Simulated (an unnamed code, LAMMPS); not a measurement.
# Charge trapping in a frame of amorphous polyacrylonitrile (as short chains C14N4H18) from 540 K (108 atoms), part 2 of 4

Aim: add and remove one electron in a frame of amorphous polyacrylonitrile (as short chains C14N4H18) from 540 K (108 atoms), with atoms held and relaxed, and read trapping energy and localisation.

unnamed code; Kohn-Sham DFT, PBE+D3(BJ), PAW (set soft_2), plane waves.

The cell: 42 C, 12 N and 54 H. The network of contacts between molecules at the start is that of the classical potential that made the cell. The Brillouin zone is sampled at Γ only, in a cell whose shortest periodic width is 11 Å.

So far. Step 2 (Single point at the start): The r.m.s. force at the start is 1.1 eV/Å. Step 3 (Relaxation): The relaxation converged after 48 steps, 7.25 eV below its start, with a largest force component of 0.030 eV/Å.

**4. Single point at the relaxed geometry**

One more single point at the end of the walk gives the fuller output and checks the residual forces.

input.yaml

```yaml
crystal:
  lattice:
    - [10.87734, 0.0, 0.0]
    - [0.0, 10.87734, 0.0]
    - [0.0, 0.0, 10.87734]
  atoms:
    - { symbol: C, position: [0.69376, 0.335, 0.29833] }
    - { symbol: C, position: [0.73967, 0.2029, 0.28996] }
    - { symbol: C, position: [0.79621, 0.1712, 0.16322] }
    - { symbol: C, position: [0.84374, 0.0455, 0.16744] }
    - { symbol: "N", position: [0.87924, 0.94478, 0.17346] }
    - { symbol: C, position: [0.7047, 0.18754, 0.05599] }
    [... 96 atom lines left out ...]
    - { symbol: H, position: [0.02823, 0.5007, 0.80776] }
    - { symbol: H, position: [0.99406, 0.41084, 0.67755] }
    - { symbol: H, position: [0.12137, 0.54034, 0.54372] }
    - { symbol: H, position: [0.32513, 0.48853, 0.62873] }
    - { symbol: H, position: [0.26256, 0.46947, 0.77898] }
    - { symbol: H, position: [0.22005, 0.36727, 0.65919] }
kpoints:
  mp_grid: { grid: [1, 1, 1] }
hamiltonian:
  xc: pbe
  dispersion: d3bj
scf:
  occupations: { method: fermi_dirac, width: 0.025 }
output:
  forces: true
  stress: true
  populations: intrinsic
  dos:
    method: { smearing: { sigma: 0.15 } }
    de: 0.1
    projected: { site_lists: { C: [C], H: [H], "N": ["N"] } }
  eigenvalues: true
  write_density: true
  write_potential: true
  volumetric_format: npy
  elf: true
```

The run is started by

```
$ dft run input.yaml --threads 4 --pin off --max-ram 8192MiB --backend cpu --events-out ev --progress --plain --runs-dir out
```

Numbers of over 12 decimals in the logs are rounded to 6 here.

The log of the run:

```text
[...]
Crystal: 108 atoms, lattice volume = 1286.969 Å³
Basis set: ecut = 420 eV, 25269 PW (Γ), exchange–correlation on 150×150×150 points (8 copies of the dense FFT grid, shifted against one another)
Bands: 249, of which v1, the nominal top of the filled ones, is band 141 counted from 1 (140 counted from 0)
Symmetry: 1 space group operations
[...]
k-points: 1
[...]
SCF iter   1: F=—  HF=-16011.596321 eV  |F-HF|=—  |Δ(HF+E_count)|=         —  Δρ=4.07e-3  dr2=2.68e-1  ethr=1.77e-3  ⟨swp⟩=6.0  Hψ=1150  notcnv=0  defer=42
[...]
SCF iter  10: F=-16011.609116 eV  HF=-16011.609116 eV  |F-HF|=2.68e-8  |Δ(HF+E_count)|=   9.15e-8  Δρ=1.42e-6  dr2=3.30e-8  ethr=3.55e-11  ⟨swp⟩=17.0  Hψ=2090  notcnv=0
SCF 1 converged in 10 iterations: F = -16011.609116 eV  dr2 = 3.30e-8
[...]
WARN: The input density's exchange-correlation potential varies sharply where the density is thin. Do not read a vacuum level from v_tot or v_xc, or from such a field of the output density. On a cell that repeats whose density bears no net charge and no dipole along the vacuum's axis use v_es (v_loc + v_h of the components); [...]
SCF converged after 10 iterations
Free energy (F): -16011.609116 eV
[...]
Internal energy: -16011.609116 eV  (E = F + TS)
E sigma→0 (E₀):  -16011.609116 eV
Fermi energy:    0.375463 eV
[...]
--- Forces (eV/Å), atoms counted from 1 ---
  atom   1  C      0.01071828     0.00140397    -0.02607285
  atom   2  C     -0.00864192     0.01309602     0.00553604
  atom   3  C     -0.00002845    -0.00180174     0.00016489
  atom   4  C      0.00372279    -0.01649154    -0.00409078
  atom   5  N     -0.00869293     0.02541800    -0.00009876
  atom   6  C      0.00533797     0.00755768     0.01272254
  atom   7  C     -0.01371692    -0.00377271    -0.01355352
  atom   8  C      0.00538506     0.01419227    -0.00379803
  atom   9  N      0.00463549    -0.00585880     0.00211405
  atom  10  C      0.01661102     0.00560517     0.00274122
  atom  11  C     -0.01086574    -0.00610906     0.00054579
  atom  12  C     -0.01050978     0.00211724    -0.01367489
  atom  13  N      0.01158005    -0.00360042     0.01748173
  atom  14  C      0.00315321    -0.00486563    -0.00058471
[...]
atom 107  H      0.00088149     0.00162738    -0.00020753
  atom 108  H     -0.00057882    -0.00089957     0.00042161
  max |Σ_I F_I| component: 1.06e-4 eV/Å
--- Stress (GPa, compression-positive) ---
       -0.234012       0.035964      -0.004003
        0.035964      -0.461280      -0.019896
       -0.004004      -0.019896      -0.225062
  P = ⅓ Tr σ = -0.3068 GPa (-3.068 kbar)
--- Band table (eV) ---
[...]
--- intrinsic populations: 108 sites ---
  site symbol       q [e]
     0      C      4.5157
     1      C      4.3068
     2      C      4.1764
[...]
107      H      0.8061
  spilling = 0.000000 (of n_electrons = 282.000000)
```

The job ended after 11 s (4 threads of Arm Neoverse V2, shared host; peak memory 1.3 GiB).

The program notes that the exchange-correlation potential is rough where the density is thin.

Numbers from this run:

```yaml
free_energy: -16011.6091 eV
free_energy_per_atom: -148.2556 eV/atom
scf_cycles: 10
pressure: -0.3068 GPa
r_m_s_force_component: 0.00874 eV/Å
longest_force: 0.04362 eV/Å
fermi_energy: 0.3755 eV
spacing_of_highest_filled_and_lowest_empty_level: 6.304 eV
```

Intrinsic-atomic-orbital charges by element and coordination:

```tsv
element	coordination	atoms	mean charge (e)	spread	least	most
C	all	42	-0.168	0.231	-0.527	0.177
C	2	12	0.158	0.008	0.149	0.177
C	4	30	-0.299	0.122	-0.527	-0.176
H	all	54	0.192	0.0168	0.153	0.231
N	all	12	-0.274	0.0063	-0.285	-0.261
```

States in the cell by windows of 1 eV, zero at the Fermi level; the larger projections on atomic orbitals stand beside the total:

```tsv
from (eV)	to (eV)	total	C p	N p	H s	C s
-18	-17	5.6	1.4	0.1	0.6	2.7
-17	-16	9.1	2.4	0.1	1.2	4.8
-16	-15	8.9	2.7	0.0	1.1	4.7
-15	-14	1.4	0.4	0.0	0.2	0.7
-14	-13	6.4	1.6	0.0	1.4	3.3
-13	-12	12.3	4.2	0.0	2.6	5.2
-12	-11	11.4	5.1	0.0	2.1	3.8
-11	-10	5.1	1.8	0.0	1.4	1.8
-10	-9	6.2	4.3	0.0	1.0	0.6
-9	-8	18.0	12.7	0.2	3.1	1.4
-8	-7	14.8	11.3	0.3	2.0	0.8
-7	-6	23.1	15.8	1.2	4.6	0.9
-6	-5	35.0	19.8	4.7	7.7	1.1
-5	-4	58.6	24.9	19.5	8.4	0.5
-4	-3	42.2	20.3	15.7	5.1	0.3
-3	-2	0.1	0.0	0.0	0.0	0.0
-2	2	0.0	0.0	0.0	0.0	0.0
2	3	0.4	0.1	0.1	0.1	0.0
3	4	38.5	16.0	12.8	3.6	2.0
4	5	24.2	7.8	4.9	3.8	1.7
```

Between -19 and -18 eV lie 24 more states.

The levels nearest the highest filled one (over half full), pooled over k-points and spins:

```tsv
level less the highest filled one (eV)	occupation
-0.269	2
-0.235	2
-0.224	2
-0.172	2
-0.131	2
0	2
6.30	0
6.38	0
6.45	0
6.51	0
6.58	0
6.59	0
```

Valence density in the ab plane at fractional z = 0.357, with atoms of H and N and C within 0.2 Å of it. It is the smooth field of the valence electrons, not physical close to the nuclei.

Ten even steps from '_' (0.0 e/Å³) to '@' (3.3 e/Å³), each cell a mean:
```
__________..--==..____________________________________________
______________________________________________________________
______________________________________________________________
____________________________________....______________________
__________________________________..==--..____________________
__________________________________..====::....::----..________
________________________________..::--====--====++--..________
____::====::________________..::--==--------++++==::__________
__..++@@@@++..____________..==**++++::......--++==..__________
__..--##%%==..__________::++@@@@**--..______..::::..__________
____..::::..____________--@@@@##--..__________________________
________________________..==++::..____________________________
______________________________________________________________
______________________________________________________________
____________________..__________________::::..________________
__________::::....::::..______________..--==::..______________
__________--==--::::..__________________::::::..______________
__________....::::::..____________________........____________
______________..----::..____________________..::--::..________
______________::==++==::__________________....::--==..________
________....::--++====::..________________..........__________
______..::==++==--::......____________________________________
______..--++++==..____________________________________________
________..--++==..____________________________________________
```
Columns run along a (10.9 Å), rows up along b (10.9 Å). Atoms in or near the plane, at fractional coordinates: H at (0.81, 0.19), N at (0.12, 0.62), C at (0.30, 0.16), C at (0.19, 0.07), H at (0.18, 0.32), H at (0.23, 0.97), C at (0.52, 0.63), N at (0.45, 0.56), C at (0.75, 0.68), H at (0.59, 0.81), H at (0.81, 0.75).

ELF in the ab plane at fractional z = 0.357, with atoms of H and N and C within 0.2 Å of it. It is the smooth field of the valence electrons, not physical close to the nuclei.

Ten even steps from '0' (0.01 × 1e-1) to '9' (9.97 × 1e-1), each cell a mean:
```
7200289996001211000000000001589
6200169997100000000100000000478
2100015884000000257740000000023
0000000010000002799982002320000
0000000000000002799973148995100
0023321000000001378865479999300
1477764200001334565478658997100
3788876310013666688678415652000
4785376410035785157535678730000
4775576410267667656202799940000
2467775300488636774101588720000
0234543100379987642000011100000
0001110000025886310000000000000
0000000013310122000354344300000
0000577458984000004798755300001
2002999868998200015899753100023
3102899856764100013677641000023
3200477666410000000134444530013
3210012577531000000123479994002
2100013542454211001677679996001
0002446862566443102899668984000
0014634785566554200598523320000
0014522662134554200145200000011
4001469983013443210000000000377
```
Columns run along a (10.9 Å), rows up along b (10.9 Å). Atoms in or near the plane, at fractional coordinates: H at (0.81, 0.19), N at (0.12, 0.62), C at (0.30, 0.16), C at (0.19, 0.07), H at (0.18, 0.32), H at (0.23, 0.97), C at (0.52, 0.63), N at (0.45, 0.56), C at (0.75, 0.68), H at (0.59, 0.81), H at (0.81, 0.75).

Between filled and empty levels lie 6.30 eV (at Γ alone); a semilocal functional tends to put such gaps too low. In a disordered cell it changes from sample to sample, and tail or defect levels can set it. Mean intrinsic-atomic-orbital charges: C -0.17, H +0.19, N -0.27 e. The largest share in the top eV of filled states is C p (47 % of the projected weight), and in the lowest eV of empty states C p (47 % of the projected weight).

**5. An extra electron, atoms held**

The electron count changes by one with the atoms held: a vertical process, on a uniform background, with spin and a narrow Fermi–Dirac smearing. Its energy against the neutral cell hangs on the program's zero of potential.

input.yaml

```yaml
crystal:
  lattice:
    - [10.87734, 0.0, 0.0]
    - [0.0, 10.87734, 0.0]
    - [0.0, 0.0, 10.87734]
  atoms:
    [... the 108 atom lines of step 4 ...]
total_charge: -1
kpoints:
  mp_grid: { grid: [1, 1, 1] }
hamiltonian:
  xc: pbe
  dispersion: d3bj
scf:
  occupations: { method: fermi_dirac, width: 0.01 }
  lower_state_search: "off"
output:
  forces: true
  stress: true
  populations: true
  dos:
    method: { smearing: { sigma: 0.08 } }
    de: 0.1
    projected: { site_lists: { C: [C], H: [H], "N": ["N"] } }
  eigenvalues: true
  write_density: true
  write_potential: true
  volumetric_format: npy
magnetization:
  spin_polarized: true
  initial_magnetization: 1
```

The log of the run:

```text
[...]
Crystal: 108 atoms, lattice volume = 1286.969 Å³
Basis set: ecut = 420 eV, 25269 PW (Γ), exchange–correlation on 150×150×150 points (8 copies of the dense FFT grid, shifted against one another)
Bands: 250, of which v1, the nominal top of the filled ones, is band 142 counted from 1 (141 counted from 0)
Symmetry: 1 space group operations
[...]
k-points: 1
[...]
Starting moments: Σ|m| = 1 μB on 108 of 108 sites
[...]
SCF iter   1: F=—  HF=-16064.866615 eV  |F-HF|=—  |Δ(HF+E_count)|=         —  Δρ=5.45e-2 (↑5.39e-2 ↓5.45e-2)  dr2=1.62e2  dr2_m=2.48e-2  M=1.000 μB ∫|m|=1.009 μB  β_m=1.00  ethr=3.10e-3  ⟨swp⟩=6.0  Hψ=2308  notcnv=0  defer=39
[...]
spin=Collinear: Resta preconditioning applied to the charge; magnetization (m = ρ↑ − ρ↓) channel mixes plain (no charge-response kernel on spin).
SCF iter   2: F=—  HF=-16028.715951 eV  |F-HF|=—  |Δ(HF+E_count)|=         —  Δρ=3.45e-2 (↑3.44e-2 ↓3.45e-2)  dr2=5.92e1  dr2_m=1.59e-2  M=0.893 μB ∫|m|=0.946 μB  β_m=0.30  ethr=3.10e-3  ⟨swp⟩=2.0  Hψ=886  notcnv=0  defer=190
[...]
SCF iter   8: F=—  HF=-16008.075408 eV  |F-HF|=—  |Δ(HF+E_count)|=   1.70e-2  Δρ=5.59e-4 (↑5.59e-4 ↓5.20e-4)  dr2=8.82e-3  dr2_m=9.61e-4  M=0.652 μB ∫|m|=0.696 μB  β_m=0.30  ethr=9.80e-6  ⟨swp⟩=5.0  Hψ=637  notcnv=0  defer=183
[...]
spin-set hold released at iteration 8 (site moments contracting): the magnetisation degrees of freedom join the quasi-Newton model from the next iteration; the mixer history was flushed
SCF iter   9: F=—  HF=-16008.078085 eV  |F-HF|=—  |Δ(HF+E_count)|=   2.68e-3  Δρ=3.85e-4 (↑3.77e-4 ↓3.85e-4)  dr2=4.09e-3  dr2_m=4.92e-4  M=0.614 μB ∫|m|=0.658 μB  β_m=0.49  ethr=3.12e-6  ⟨swp⟩=3.0  Hψ=365  notcnv=0  defer=183
[...]
SCF iter  29: F=-16008.082259 eV  HF=-16008.082259 eV  |F-HF|=8.22e-10  |Δ(HF+E_count)|=   4.64e-9  Δρ=1.18e-7 (↑1.18e-7 ↓1.18e-7)  dr2=1.69e-9  dr2_m=3.29e-11  M=0.124 μB ∫|m|=0.132 μB  ethr=1.00e-12  ⟨swp⟩=6.0  Hψ=2849  notcnv=0
SCF 1 converged in 29 iterations: F = -16008.082259 eV  dr2 = 1.69e-9
[...]
SCF converged after 29 iterations
Magnetization: 0.1244 μB (141.5622 up, 141.4378 down)
Absolute magnetization: 0.1324 μB (∫|ρ↑−ρ↓|, with the PAW one-centre terms)
[...]
Per-site moments (μB) at R_I (Å): [(0.000170789, 0.452720), (2.073716580929893e-5, 0.452550), (0.000214821, 0.455696), (0.000359037, 0.479931), (0.000592681, 0.479931), [...]
Free energy (F): -16008.082259 eV
[...]
Internal energy: -16008.068511 eV  (E = F + TS)
E sigma→0 (E₀):  -16008.075385 eV
Entropy (-TS):   -0.013748 eV (-0.127 meV/atom)
Fermi energy:    3.537839 eV
[...]
--- Forces (eV/Å), atoms counted from 1 ---
  atom   1  C      0.01633563    -0.02530171    -0.04028877
  atom   2  C     -0.01209779     0.01598028    -0.02352509
  atom   3  C      0.01844283    -0.11849694     0.01478950
  atom   4  C     -0.24031265     0.08612151    -0.03630813
  atom   5  N      0.14373867    -0.08472532     0.02717600
  atom   6  C      0.01056667     0.00775582     0.02039169
  atom   7  C      0.08011643     0.10006181    -0.03734382
  atom   8  C     -0.26787570     0.04708815     0.03738998
  atom   9  N      0.20764589     0.00258184    -0.03700867
  atom  10  C      0.02043624     0.01047189     0.03063490
  atom  11  C     -0.08407336    -0.00209955    -0.10719553
  atom  12  C      0.24886944    -0.15026616     0.10832424
  atom  13  N     -0.19176052     0.12611542    -0.13068788
  atom  14  C     -0.00817545    -0.00606478    -0.01596215
[...]
atom 107  H     -0.00174141     0.01273194     0.00040758
  atom 108  H     -0.00233105    -0.01648529    -0.00146983
  max |Σ_I F_I| component: 1.77e-5 eV/Å
--- Stress (GPa, compression-positive) ---
       -0.168014      -0.002653      -0.100474
       -0.002653      -0.407223       0.064526
       -0.100474       0.064526      -0.190970
  P = ⅓ Tr σ = -0.2554 GPa (-2.554 kbar)
--- Band table (eV) ---
[...]
--- Löwdin populations: 108 sites ---
  site symbol       q [e]    m [muB]
     0      C      4.4595     0.0008
     1      C      4.2541     0.0001
     2      C      4.1342     0.0008
[...]
107      H      0.7973     0.0003
  spilling = 0.013353 (of n_electrons = 283.000000)
```

Wall time 58 s (4 threads); peak memory 2 GiB.

An extra electron, atoms held: the energy stands 3.53 eV above that of the reference, with a moment of 0.12 μB. An odd electron should give 1 μB; this run ended with the carrier shared between both spins.

The levels nearest the highest filled one (over half full), pooled over k-points and spins:

```tsv
level less the highest filled one (eV)	occupation
-6.41	1
-6.29	1
-6.29	1
0	0.562
0.005	0.438
0.0842	0
0.0913	0
0.140	0
```

Spin density in the ab plane at fractional z = 0.357, with atoms of H and N and C within 0.2 Å of it.

Values in units of 1e-3 e/Å³, 13 rows by 16 columns, each cell a mean:
```
 0.0  0.0  0.0  0.0  0.1  0.1  0.1  0.0  0.0  0.0  0.0  0.0  0.0  0.0  0.1  0.0
 0.0  0.0  0.0  0.1  0.1  0.1  0.0  0.0  0.0  0.1  0.1  0.1  0.1  0.0  0.0  0.0
 0.0  0.0  0.0  0.1  0.1  0.1  0.0  0.0  0.0  0.1  0.0  0.0  0.0  0.0  0.0  0.0
 0.0  0.1  0.0  0.1  0.1  0.1  0.0  0.0  0.1  0.3  0.1  0.0  0.1  0.1  0.0  0.0
 0.5  3.0  1.2  0.3  0.1  0.0  0.0  0.0  0.2  0.1  0.0  0.0  0.2  0.1  0.0  0.0
 0.1  0.5  0.4  0.1  0.0  0.0  0.0  0.4  0.1  0.1  0.1  0.0  0.0  0.0  0.0  0.0
 0.0  0.0  0.0  0.0  0.0  0.0  0.0  0.3  0.0  0.0  0.0  0.0  0.0  0.0  0.0  0.0
 0.0  0.0  0.0  0.0  0.0  0.0  0.0  0.0  0.0  0.0  0.0  0.0  0.0  0.0  0.0  0.0
 0.0  0.0  0.0  0.2  0.1  0.0  0.0  0.0  0.0  0.0  0.0  0.1  0.0  0.0  0.0  0.0
 0.1  0.1  0.0  0.0  0.0  0.0  0.0  0.0  0.0  0.0  0.0  0.0  0.0  0.0  0.0  0.0
 0.3  0.2  0.1  0.0 -0.1 -0.1  0.0  0.0  0.0  0.0  0.0  0.0  0.0  0.0  0.0  0.1
 0.2  0.1  0.0  0.0  0.0  0.2  0.7  0.2  0.0  0.0  0.0  0.0  0.0  0.0  0.1  0.2
 0.1  0.0  0.2  0.2  0.0  0.2  0.3  0.0  0.0  0.0  0.0  0.0  0.0  0.0  0.1  0.1
```
Columns run along a (10.9 Å), rows up along b (10.9 Å). Atoms in or near the plane, at fractional coordinates: H at (0.81, 0.19), N at (0.12, 0.62), C at (0.30, 0.16), C at (0.19, 0.07), H at (0.18, 0.32), H at (0.23, 0.97), C at (0.52, 0.63), N at (0.45, 0.56), C at (0.75, 0.68), H at (0.59, 0.81), H at (0.81, 0.75).

[end of part 2 of 4]

[Logs are printed without paths, hosts, clocks, repeated set-up lines and the standing remarks that a program may print on its own settings, such as how far it seeks lower states.]

[Hosts, paths, dates, database ids (printed as entryN), source tags and the programs' standing remarks are cut or masked in the printed files.]
